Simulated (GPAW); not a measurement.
# Calculated records

**1T-SnSeTe monolayer: simulated STM images**

The cell holds 3 atoms: 1 Te, 1 Sn and 1 Se. Cell: a = 3.975 Å, b = 3.975 Å, c = 19.411 Å, α = 90.0°, β = 90.0°, γ = 120.0°. Vacuum lies along c.

| Item | Value |
| --- | --- |
| method | GPAW, PAW setups; slab in vacuum (and 1 further level or step) |
| program | GPAW 26.7.0 |
| settings of one run | mode pw, cutoff 400 eV, PBE, k mesh (9, 9), fermi-dirac smearing, smearing width 0.05 eV, nbands 200, dipole on, probe 5.8 Å, height 3.5 Å, vac 8 Å, STM (-1.5, 2) V |
| cost | 2 runs, 13 min in all on 1 thread of Arm Neoverse V1, shared host (the runs of this entry) |
| notes | The images are of Tersoff-Hamann type: an s-wave tip, no tip-sample forces, heights closer than in a microscope. The relaxation of atoms and cell ran in a fully periodic cell without the dipole layer, so the atoms of this polar layer felt a small spurious field. The layer’s cell and atoms come from the relaxation; spin-orbit coupling and temperature are left out. |
| work function, upper and lower face | 5.399 and 5.032 eV |
| dipole along the normal | -0.0278 e Å |
| corrugation at -1.5 V | 0.467 Å |
| corrugation at 2 V | 0.243 Å |

The corrugation at constant current is largest at -1.5 V, where the tip height varies by 0.47 Å over the cell. Negative sample bias images filled states, positive bias empty ones. The two faces differ by 0.37 eV, the step that the slab's dipole makes (e p/(ε0 A) gives 0.37 eV), so the dipole layer is needed.

[Hosts, paths, dates, database ids (printed as entryN), source tags and the programs' standing remarks are cut or masked in the printed files.]
